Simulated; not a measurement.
# Cl on Ru(0001): change of the work function

How does Cl on the hcp site change the work function of Ru(0001) as the layer fills?

Calculated with an electronic-structure code; plane-wave DFT, PBE, built-in PAW, in the first sound run; inputs show where later runs differ.

## Step 1: The starting structure

The cell holds 4 atoms: 4 Ru. Its edges and angles: a = 2.700 Å, b = 2.700 Å, c = 24.415 Å, α = 90.0°, β = 90.0°, γ = 60.0°. Vacuum lies along c.

## Step 2: The clean slab

The bare slab comes first, as the zero from which every change is counted. The two lowest layers are held at bulk places and the upper ones relax. The dipole correction removes the false field that a one-sided slab makes across the periodic vacuum, so each face gets a flat vacuum level of its own.

Contents of input.yaml:

```yaml
crystal:
  lattice:
    - [2.7, 0.0, 0.0]
    - [1.35, 2.3382685902, 0.0]
    - [0.0, 0.0, 24.4152]
  atoms:
    - { symbol: Ru, position: [0.6666666667, 0.6666666667, 0.3686228251] }
    - { symbol: Ru, position: [0.0, 0.0, 0.4562076084] }
    - { symbol: Ru, position: [0.6666666667, 0.6666666667, 0.5437923916] }
    - { symbol: Ru, position: [0.0, 0.0, 0.6313771749] }
kpoints:
  mp_grid: { grid: [13, 13, 1] }
hamiltonian:
  xc: pbe
scf:
  occupations: { method: fermi_dirac, width: 0.1 }
  convergence: { dr2_threshold: 1.0e-08 }
efield:
  axis: 3
  dipole_correction: true
  ramp_position: 0.97
  ramp_width: 0.06
relax:
  f_tol: 0.02
  max_steps: 60
  constraints: [{ sites: [0, 1] }]
output:
  write_potential: true
  write_density: true
  volumetric_format: npy
```

On the command line:

```
$ dft run input.yaml --threads 4 --pin off --max-ram 12288MiB --backend cpu --events-out ev --progress --plain --runs-dir out
```

Numbers of over 12 decimals in the logs are rounded to 6 here.

Output:

```text
Engine: dft, aarch64-unknown-linux-gnu
Pseudopotentials: kind: paw
Pseudopotential: Ru, paw, valence charge 16, recommended cutoff 420 eV (normal), Ru.paw
Functional definition: PBE
  parameter kappa = 0.804
  parameter beta = 0.066725
  exchange = pbe_x(kappa = kappa, mu = beta*pi^2/3)
  correlation = pbe_c(beta = beta)
Crystal: 4 atoms, lattice volume = 154.141 Å³
Basis set: ecut = 420 eV, 3063 PW (Γ), exchange–correlation on 40×40×360 points (8 copies of the dense FFT grid, shifted against one another)
Bands: 39, of which v1, the nominal top of the filled ones, is band 32 counted from 1 (31 counted from 0)
Symmetry: 6 space group operations
k-points: 21 of 169 (time reversal used)
Non-local potential: Ru, projectors of the file, l = 0: 3, l = 1: 2, l = 2: 2, l = 3: 1
PAW form: soft (Blöchl's): semilocal exchange-correlation on the pseudo side does not see the compensation charge
PAW one-centre angular grid: Ru, 590 points (default); XC on 64 Gauss nodes
Initial density: superposition of atomic densities (neutral atoms: chi_scale 0, normalization atom), corrected by the library's trained network
Initial wavefunctions: pseudopotential atomic-orbital guess
Functional: x = pbe(κ = 0.804, μ = 0.219515), c = pbe(β = 0.066725)
SCF iter   1: F=—  HF=-23512.720402 eV  |F-HF|=—  |Δ(HF+E_count)|=         —  Δρ=7.21e-3  dr2=2.92e-1  ethr=1.77e-3  p=0.000 e·Å  D=2.55e-14 V/Å  ΔV_dip=-0.00 eV  dr2_dipole=1.56e-7  V_vac-E_F(+/−)=4.74/4.74 eV  ⟨swp⟩=7.6  Hψ=3643  notcnv=0
efield: sawtooth ramp at fractional position 0.9700 (set: `efield.ramp_position`, or a place that a band, a saddle search or an elastic batch's reference lends), width 0.0600; the density the first Hamiltonian is built on has a dipole p = 0.000 e·Å; the dipole correction subtracts the counter field D = 2.55e-14 V/Å, which shifts the + side's vacuum level by -0.00 eV against the − side's; the planar-averaged density in the ramp window peaks in size at 5.1e-6 e/Å³
preconditioner: auto → LDOS  [metal: Δε(μ)=0.017 eV  Ē_g=4.714 eV  σ=0.100 eV  W_gap=0.04  n_scr=18 (ndim 8)  ℏωp=16.9 eV  f_vac=0.584  D(μ)=4.86/eV (n_scr^D=18)  β→1.0]
SCF iter   2: F=—  HF=-23512.718035 eV  |F-HF|=—  |Δ(HF+E_count)|=   2.37e-3  Δρ=2.12e-3  dr2=1.05e-2  ethr=4.56e-4  p=0.000 e·Å  D=5.18e-6 V/Å  ΔV_dip=-0.00 eV  dr2_dipole=1.85e-9  V_vac-E_F(+/−)=4.99/4.99 eV  ⟨swp⟩=1.2  Hψ=993  notcnv=0
SCF iter   3: F=—  HF=-23512.716639 eV  |F-HF|=—  |Δ(HF+E_count)|=   1.40e-3  Δρ=6.12e-4  dr2=8.22e-4  ethr=1.63e-5  p=0.000 e·Å  D=1.15e-5 V/Å  ΔV_dip=-0.00 eV  dr2_dipole=2.12e-7  V_vac-E_F(+/−)=5.04/5.04 eV  ⟨swp⟩=2.3  Hψ=1371  notcnv=0
SCF iter   4: F=—  HF=-23512.716589 eV  |F-HF|=—  |Δ(HF+E_count)|=   5.01e-5  Δρ=1.81e-4  dr2=1.93e-4  ethr=1.28e-6  p=-0.000 e·Å  D=-3.23e-6 V/Å  ΔV_dip=0.00 eV  dr2_dipole=9.99e-8  V_vac-E_F(+/−)=5.06/5.06 eV  ⟨swp⟩=2.1  Hψ=1241  notcnv=0
SCF iter   5: F=—  HF=-23512.716567 eV  |F-HF|=—  |Δ(HF+E_count)|=   2.21e-5  Δρ=7.56e-5  dr2=1.96e-5  ethr=3.02e-7  p=0.000 e·Å  D=1.90e-6 V/Å  ΔV_dip=-0.00 eV  dr2_dipole=1.51e-9  V_vac-E_F(+/−)=5.07/5.07 eV  ⟨swp⟩=3.3  Hψ=1516  notcnv=0
SCF iter   6: F=—  HF=-23512.716562 eV  |F-HF|=—  |Δ(HF+E_count)|=   4.26e-6  Δρ=2.78e-5  dr2=1.72e-6  ethr=3.06e-8  p=-0.000 e·Å  D=-7.44e-7 V/Å  ΔV_dip=0.00 eV  dr2_dipole=8.01e-10  V_vac-E_F(+/−)=5.08/5.08 eV  ⟨swp⟩=2.2  Hψ=1233  notcnv=0
SCF iter   7: F=—  HF=-23512.716565 eV  |F-HF|=—  |Δ(HF+E_count)|=   2.24e-6  Δρ=9.74e-6  dr2=1.48e-7  ethr=2.69e-9  p=-0.000 e·Å  D=-5.67e-7 V/Å  ΔV_dip=0.00 eV  dr2_dipole=1.66e-15  V_vac-E_F(+/−)=5.08/5.08 eV  ⟨swp⟩=2.7  Hψ=1590  notcnv=0
SCF iter   8: F=—  HF=-23512.716565 eV  |F-HF|=—  |Δ(HF+E_count)|=   3.56e-7  Δρ=2.95e-6  dr2=1.13e-8  ethr=2.32e-10  p=-0.000 e·Å  D=-3.21e-8 V/Å  ΔV_dip=0.00 eV  dr2_dipole=4.96e-13  V_vac-E_F(+/−)=5.08/5.08 eV  ⟨swp⟩=2.7  Hψ=1360  notcnv=0
SCF iter   9: F=-23512.716565 eV  HF=-23512.716565 eV  |F-HF|=3.73e-9  |Δ(HF+E_count)|=   3.47e-8  Δρ=6.54e-7  dr2=8.31e-10  ethr=1.56e-11  p=-0.000 e·Å  D=-1.34e-7 V/Å  ΔV_dip=0.00 eV  dr2_dipole=8.80e-12  V_vac-E_F(+/−)=5.08/5.08 eV  ⟨swp⟩=10.1  Hψ=5953  notcnv=0
SCF 1 converged in 9 iterations: F = -23512.716565 eV  dr2 = 8.31e-10
  greatest PAW one-centre occupation: 0.998 electrons in one spin orbital (limit 2), on the Ru atom at site 3 (counted from 0), in its partial waves of l = 0
relax step   1: F+E_penalty+E_count = -23512.71656510 eV  Δ(F+E_penalty+E_count) = +0.000e0 eV  max|allowed force component| = 5.687e-1 eV/Å  Δτ_max = 0.0000 Å  (9 SCF iters, accepted)
Initial density: handed on by an earlier stage of this run
Initial wavefunctions: those handed on with the density
iter 1 solved again at ethr=3.28e-4 eV; its pass at ethr=3.10e-3 eV (dr2=2.10e-1 eV) is discarded
SCF iter   1: F=—  HF=-23512.734557 eV  |F-HF|=—  |Δ(HF+E_count)|=         —  Δρ=4.55e-3  dr2=1.86e-1  ethr=3.28e-4  p=-0.000 e·Å  D=-1.94e-8 V/Å  ΔV_dip=0.00 eV  dr2_dipole=5.81e-2  V_vac-E_F(+/−)=5.07/5.07 eV  ⟨swp⟩=1.4  Hψ=2543  notcnv=0
efield: sawtooth ramp at fractional position 0.9700 (set: `efield.ramp_position`, or a place that a band, a saddle search or an elastic batch's reference lends), width 0.0600; the density the first Hamiltonian is built on has a dipole p = -0.000 e·Å; the dipole correction subtracts the counter field D = -1.94e-8 V/Å, which shifts the + side's vacuum level by +0.00 eV against the − side's; the planar-averaged density in the ramp window peaks in size at 1.2e-6 e/Å³
preconditioner: auto → LDOS  [metal: Δε(μ)=0.006 eV  Ē_g=4.782 eV  σ=0.100 eV  W_gap=0.01  n_scr=18 (ndim 8)  ℏωp=16.9 eV  f_vac=0.589  D(μ)=4.90/eV (n_scr^D=18)  β→1.0]
SCF iter   2: F=—  HF=-23512.731295 eV  |F-HF|=—  |Δ(HF+E_count)|=   3.26e-3  Δρ=1.54e-3  dr2=8.45e-3  ethr=2.91e-4  p=0.001 e·Å  D=1.44e-3 V/Å  ΔV_dip=-0.04 eV  dr2_dipole=7.65e-4  V_vac-E_F(+/−)=5.02/5.06 eV  ⟨swp⟩=1.8  Hψ=925  notcnv=0
SCF iter   3: F=—  HF=-23512.731481 eV  |F-HF|=—  |Δ(HF+E_count)|=   1.87e-4  Δρ=1.65e-3  dr2=1.01e-2  ethr=1.32e-5  p=0.002 e·Å  D=1.86e-3 V/Å  ΔV_dip=-0.05 eV  dr2_dipole=1.82e-4  V_vac-E_F(+/−)=5.02/5.07 eV  ⟨swp⟩=3.0  Hψ=1759  notcnv=0
SCF iter   4: F=—  HF=-23512.729032 eV  |F-HF|=—  |Δ(HF+E_count)|=   2.45e-3  Δρ=2.70e-4  dr2=2.25e-4  ethr=1.32e-5  p=0.002 e·Å  D=1.79e-3 V/Å  ΔV_dip=-0.04 eV  dr2_dipole=1.54e-5  V_vac-E_F(+/−)=5.02/5.06 eV  ⟨swp⟩=2.4  Hψ=1265  notcnv=0
SCF iter   5: F=—  HF=-23512.728993 eV  |F-HF|=—  |Δ(HF+E_count)|=   3.96e-5  Δρ=6.50e-5  dr2=1.54e-5  ethr=3.52e-7  p=0.001 e·Å  D=1.73e-3 V/Å  ΔV_dip=-0.04 eV  dr2_dipole=4.01e-7  V_vac-E_F(+/−)=5.02/5.06 eV  ⟨swp⟩=3.1  Hψ=1621  notcnv=0
SCF iter   6: F=—  HF=-23512.728999 eV  |F-HF|=—  |Δ(HF+E_count)|=   6.53e-6  Δρ=2.77e-5  dr2=1.48e-6  ethr=2.41e-8  p=0.002 e·Å  D=1.76e-3 V/Å  ΔV_dip=-0.04 eV  dr2_dipole=2.32e-8  V_vac-E_F(+/−)=5.02/5.06 eV  ⟨swp⟩=2.4  Hψ=1313  notcnv=0
SCF iter   7: F=—  HF=-23512.729002 eV  |F-HF|=—  |Δ(HF+E_count)|=   3.19e-6  Δρ=7.78e-6  dr2=1.87e-7  ethr=2.32e-9  p=0.002 e·Å  D=1.79e-3 V/Å  ΔV_dip=-0.04 eV  dr2_dipole=5.92e-9  V_vac-E_F(+/−)=5.01/5.06 eV  ⟨swp⟩=3.0  Hψ=1554  notcnv=0
SCF iter   8: F=—  HF=-23512.729003 eV  |F-HF|=—  |Δ(HF+E_count)|=   1.33e-7  Δρ=2.85e-6  dr2=2.69e-8  ethr=2.92e-10  p=0.002 e·Å  D=1.79e-3 V/Å  ΔV_dip=-0.04 eV  dr2_dipole=6.14e-11  V_vac-E_F(+/−)=5.01/5.06 eV  ⟨swp⟩=2.4  Hψ=1322  notcnv=0
SCF iter   9: F=-23512.729003 eV  HF=-23512.729003 eV  |F-HF|=7.81e-9  |Δ(HF+E_count)|=   7.48e-8  Δρ=1.12e-6  dr2=3.65e-9  ethr=1.56e-11  p=0.002 e·Å  D=1.80e-3 V/Å  ΔV_dip=-0.04 eV  dr2_dipole=3.52e-10  V_vac-E_F(+/−)=5.01/5.06 eV  ⟨swp⟩=10.7  Hψ=6259  notcnv=0
SCF 2 converged in 9 iterations: F = -23512.729003 eV  dr2 = 3.65e-9
relax step   2: F+E_penalty+E_count = -23512.72900267 eV  Δ(F+E_penalty+E_count) = -1.244e-2 eV  max|allowed force component| = 2.629e-1 eV/Å  Δτ_max = 0.0691 Å  (9 SCF iters, accepted)
SCF iter   1: F=—  HF=-23512.733546 eV  |F-HF|=—  |Δ(HF+E_count)|=         —  Δρ=2.32e-3  dr2=4.65e-2  ethr=6.05e-4  p=0.002 e·Å  D=1.80e-3 V/Å  ΔV_dip=-0.04 eV  dr2_dipole=1.26e-2  V_vac-E_F(+/−)=5.02/5.06 eV  ⟨swp⟩=2.4  Hψ=1350  notcnv=0
efield: sawtooth ramp at fractional position 0.9700 (set: `efield.ramp_position`, or a place that a band, a saddle search or an elastic batch's reference lends), width 0.0600; the density the first Hamiltonian is built on has a dipole p = 0.002 e·Å; the dipole correction subtracts the counter field D = 1.80e-3 V/Å, which shifts the + side's vacuum level by -0.04 eV against the − side's; the planar-averaged density in the ramp window peaks in size at 1.5e-6 e/Å³
preconditioner: auto → LDOS  [metal: Δε(μ)=0.016 eV  Ē_g=4.749 eV  σ=0.100 eV  W_gap=0.04  n_scr=18 (ndim 8)  ℏωp=16.9 eV  f_vac=0.586  D(μ)=4.94/eV (n_scr^D=18)  β→1.0]
SCF iter   2: F=—  HF=-23512.732786 eV  |F-HF|=—  |Δ(HF+E_count)|=   7.59e-4  Δρ=7.23e-4  dr2=2.24e-3  ethr=7.27e-5  p=0.001 e·Å  D=1.69e-3 V/Å  ΔV_dip=-0.04 eV  dr2_dipole=5.51e-4  V_vac-E_F(+/−)=5.02/5.06 eV  ⟨swp⟩=1.2  Hψ=991  notcnv=0
SCF iter   3: F=—  HF=-23512.732652 eV  |F-HF|=—  |Δ(HF+E_count)|=   1.34e-4  Δρ=6.97e-4  dr2=1.49e-3  ethr=3.49e-6  p=0.001 e·Å  D=1.11e-3 V/Å  ΔV_dip=-0.03 eV  dr2_dipole=1.08e-4  V_vac-E_F(+/−)=5.03/5.06 eV  ⟨swp⟩=3.0  Hψ=1765  notcnv=0
SCF iter   4: F=—  HF=-23512.732353 eV  |F-HF|=—  |Δ(HF+E_count)|=   2.99e-4  Δρ=2.53e-4  dr2=1.97e-4  ethr=2.33e-6  p=0.001 e·Å  D=1.15e-3 V/Å  ΔV_dip=-0.03 eV  dr2_dipole=3.60e-5  V_vac-E_F(+/−)=5.03/5.06 eV  ⟨swp⟩=2.0  Hψ=1128  notcnv=0
SCF iter   5: F=—  HF=-23512.732327 eV  |F-HF|=—  |Δ(HF+E_count)|=   2.62e-5  Δρ=4.90e-5  dr2=9.79e-6  ethr=3.08e-7  p=0.001 e·Å  D=1.25e-3 V/Å  ΔV_dip=-0.03 eV  dr2_dipole=9.24e-7  V_vac-E_F(+/−)=5.03/5.06 eV  ⟨swp⟩=2.2  Hψ=1308  notcnv=0
SCF iter   6: F=—  HF=-23512.732330 eV  |F-HF|=—  |Δ(HF+E_count)|=   2.64e-6  Δρ=1.38e-5  dr2=4.37e-7  ethr=1.53e-8  p=0.001 e·Å  D=1.26e-3 V/Å  ΔV_dip=-0.03 eV  dr2_dipole=7.96e-9  V_vac-E_F(+/−)=5.03/5.06 eV  ⟨swp⟩=2.5  Hψ=1587  notcnv=0
SCF iter   7: F=—  HF=-23512.732330 eV  |F-HF|=—  |Δ(HF+E_count)|=   1.59e-7  Δρ=4.30e-6  dr2=5.39e-8  ethr=6.83e-10  p=0.001 e·Å  D=1.26e-3 V/Å  ΔV_dip=-0.03 eV  dr2_dipole=8.03e-9  V_vac-E_F(+/−)=5.03/5.06 eV  ⟨swp⟩=2.8  Hψ=1598  notcnv=0
SCF iter   8: F=-23512.732330 eV  HF=-23512.732330 eV  |F-HF|=9.01e-9  |Δ(HF+E_count)|=   4.33e-8  Δρ=1.41e-6  dr2=7.26e-9  ethr=1.56e-11  p=0.001 e·Å  D=1.26e-3 V/Å  ΔV_dip=-0.03 eV  dr2_dipole=1.67e-10  V_vac-E_F(+/−)=5.03/5.06 eV  ⟨swp⟩=11.0  Hψ=6401  notcnv=0
SCF 3 converged in 8 iterations: F = -23512.732330 eV  dr2 = 7.26e-9
relax step   3: F+E_penalty+E_count = -23512.73233009 eV  Δ(F+E_penalty+E_count) = -3.327e-3 eV  max|allowed force component| = 1.603e-2 eV/Å  Δτ_max = 0.0311 Å  (8 SCF iters, accepted)
NSCF: frozen V_eff on 21 k-points
the band table was solved once a step of the walk had ended and its energy, with any forces and stress, was formed, with the checks that follow a solve (3586 applications of the Hamiltonian). They found nothing against the state; the energy, forces and stress were not computed again (output.eigenvalues in the input reference)
WARN: The input density's exchange-correlation potential varies sharply where the density is thin. Do not read a vacuum level from v_tot or v_xc, or from such a field of the output density. On a cell that repeats whose density bears no net charge and no dipole along the vacuum's axis use v_es (v_loc + v_h of the components); under efield.dipole_correction with no amplitude use v_es + v_field, which holds any external [...]
SCF converged after 8 iterations
Free energy (F): -23512.732330 eV
Harris-Foulkes:  -23512.732330 eV  (|F-HF|=9.01e-9)
Internal energy: -23512.571401 eV  (E = F + TS)
E sigma→0 (E₀):  -23512.651866 eV
Entropy (-TS):   -0.160929 eV (-40.232 meV/atom)
Fermi energy:    5.082698 eV
Dipole field:    D = 0.001282 V/Å  (p = 0.001092 e·Å, saw-weighted, corrected)
Work function:   Φ+ = 5.0297 eV   Φ− = 5.0610 eV
Levels:          The Fermi level and band energies are counted from a zero that moves with the ramp; work functions are not
--- Per-component energies (eV) ---
  E_band       = -1381.779935
  E_kinetic    = 2053.729411
  E_local      = -108503.049073  (includes V_loc(G=0)·N_el)
  E_nonlocal   = 1374.272101
  E_hartree    = 52766.973264
  E_xc         = -759.275095
  E_vxc        = -952.836403  (∫ρ·V_xc dr)
  E_paw        = -13843.631280  (= ΣΔE_a)
  E_vpaw       = -887.854999  (= ΣTr[D̂ρ^β])
  E_aug_tail   = -0.000771  (compensation charges beyond the density's cutoff)
  E_efield     = 0.000001  (sawtooth field / dipole correction)
  E_vefield    = 0.000354  (∫n·V_field dr)
  E_ewald      = 43398.410042
  E_smearing   = -0.160929  (= −TS)
  E_closure    = -0.000000  (closes the sum)
  Σ components = -23512.732330   (vs F -23512.732330, Δ=0.00e0)
--- Forces (eV/Å), atoms counted from 1 ---
  atom   1  Ru     0.00000000     0.00000000     0.52167269
  atom   2  Ru    -0.00000000     0.00000000    -0.50687221
  atom   3  Ru    -0.00000000    -0.00000000    -0.01602512
  atom   4  Ru    -0.00000000    -0.00000000     0.00121752
  max |Σ_I F_I| component: 7.11e-6 eV/Å
--- Band table (eV; the first three rows and the last of 21) ---
  k-point 0: bands = [... 28 lower, 3.1048, 3.1048, 3.3074, 4.2667, 4.2667, 5.1722, 5.2424, 5.2424, ... 3 higher]
  k-point 1: bands = [... 28 lower, 3.1072, 3.2475, 3.3708, 4.1224, 4.2142, 4.7442, 5.0216, 5.1917, ... 3 higher]
  k-point 2: bands = [... 28 lower, 3.2440, 3.4232, 3.6628, 3.6911, 4.1403, 4.2651, 4.7995, 5.1010, ... 3 higher]
  k-point 20: bands = [... 28 lower, 3.1763, 3.8359, 4.4677, 5.6416, 5.6738, 5.8513, 6.2428, 6.4258, ... 3 higher]
--- Relaxed structure (3 steps of the walk, 3 accepted, 0 SCFs on fresh bases) ---
  F+E_penalty+E_count = -23512.73233009 eV   max|allowed force component| = 1.603e-2 eV/Å
  atoms:
    - { symbol: Ru, position: [0.666667, 0.666667, 0.3686228251] }
    - { symbol: Ru, position: [0.0, 0.0, 0.456208] }
    - { symbol: Ru, position: [0.666667, 0.666667, 0.544645] }
    - { symbol: Ru, position: [-1.5625777515355383e-18, 0, 0.629821] }
```

Elapsed: 13 s, on 4 threads of Arm Neoverse V1, shared host; peak memory 0.46 GiB; 44 s of CPU time.

Relaxation path:

| step | energy less that of the first step (eV) | largest force component (eV/Å) |
| --- | --- | --- |
| 1 | 0.0000 | 0.5687 |
| 2 | -0.0124 | 0.2629 |
| 3 | -0.0158 | 0.0160 |

Forces are held to the 6 operations that the run works with; a distortion that breaks them can't arise in this run.

The atoms that moved most (Å):

| atom | dx | dy | dz | length |
| --- | --- | --- | --- | --- |
| Ru4 | 0.000 | 0.000 | -0.038 | 0.038 |
| Ru3 | 0.000 | 0.000 | 0.021 | 0.021 |

The relaxed structure:

```cif
data_structure
_symmetry_space_group_name_H-M 'P 1'
_symmetry_Int_Tables_number 1
_cell_length_a 2.7000
_cell_length_b 2.7000
_cell_length_c 24.4152
_cell_angle_alpha 90.000
_cell_angle_beta 90.000
_cell_angle_gamma 60.000
_cell_volume 154.14
loop_
_atom_site_label
_atom_site_type_symbol
_atom_site_fract_x
_atom_site_fract_y
_atom_site_fract_z
_atom_site_occupancy
Ru1 Ru 0.66667 0.66667 0.36862 1
Ru2 Ru 0.00000 0.00000 0.45621 1
Ru3 Ru 0.66667 0.66667 0.54465 1
Ru4 Ru 0.00000 0.00000 0.62982 1
```

This step gave:

```yaml
energy_at_zero_smearing: -23512.6519 eV
work_function_upper_face: 5.030 eV
work_function_lower_face: 5.061 eV
dipole_along_the_normal: 0.001092 e·Å
step_between_the_vacuum_levels: -0.03131 eV
```

Running mean over 2.138 Å of the planar mean; the ramp of the sawtooth is left out. Table of electron's electrostatic potential energy less the Fermi level by z:

z (Å), electron's electrostatic potential energy less the Fermi level (eV) and a bar from the least value:
```
      3.0        5.1 ##############################
      3.5        5.1 ##############################
      4.0        5.1 ##############################
      4.5        5.1 ##############################
      5.0        5.1 ##############################
      5.5        5.0 ##############################
      6.0        5.0 ##############################
      6.5        4.7 ##############################
      7.0        3.9 ############################
      7.5        0.7 ########################
      8.0       -6.3 #############
      8.5      -12.4 #####
      9.0      -14.3 ##
      9.5      -14.5 #
     10.0      -14.7 #
     10.5      -14.7 #
     11.0      -14.8 #
     11.5      -14.8 #
     12.0      -14.6 #
     12.5      -14.6 #
     13.0      -14.9 #
     13.5      -15.0 #
     14.0      -15.5 
     14.5      -15.5 
     15.0      -14.9 #
     15.5      -14.2 ##
     16.0      -11.4 ######
     16.5       -4.4 ################
     17.0        1.9 #########################
     17.5        4.2 #############################
     18.0        4.8 ##############################
     18.5        5.0 ##############################
     19.0        5.0 ##############################
     19.5        5.0 ##############################
     20.0        5.0 ##############################
     20.5        5.0 ##############################
     21.0        5.0 ##############################
```

The relaxation took 3 steps and lowered the energy by 0.016 eV; the largest force on the free atoms ends at 0.016 eV/Å.

The work function of the upper face is 5.03 eV.

(Continued in part 2 of 5.)

[Logs are printed without paths, hosts, clocks, repeated set-up lines and the standing remarks that a program may print on its own settings, such as how far it seeks lower states.]

[Hosts, paths, dates, database ids (printed as entryN), source tags and the programs' standing remarks are cut or masked in the printed files.]

[Maps of the electrostatic potential energy from the program leave out the sawtooth potential of an applied field or a dipole correction, so their vacuum need not be flat; planar profiles and work functions include it.]
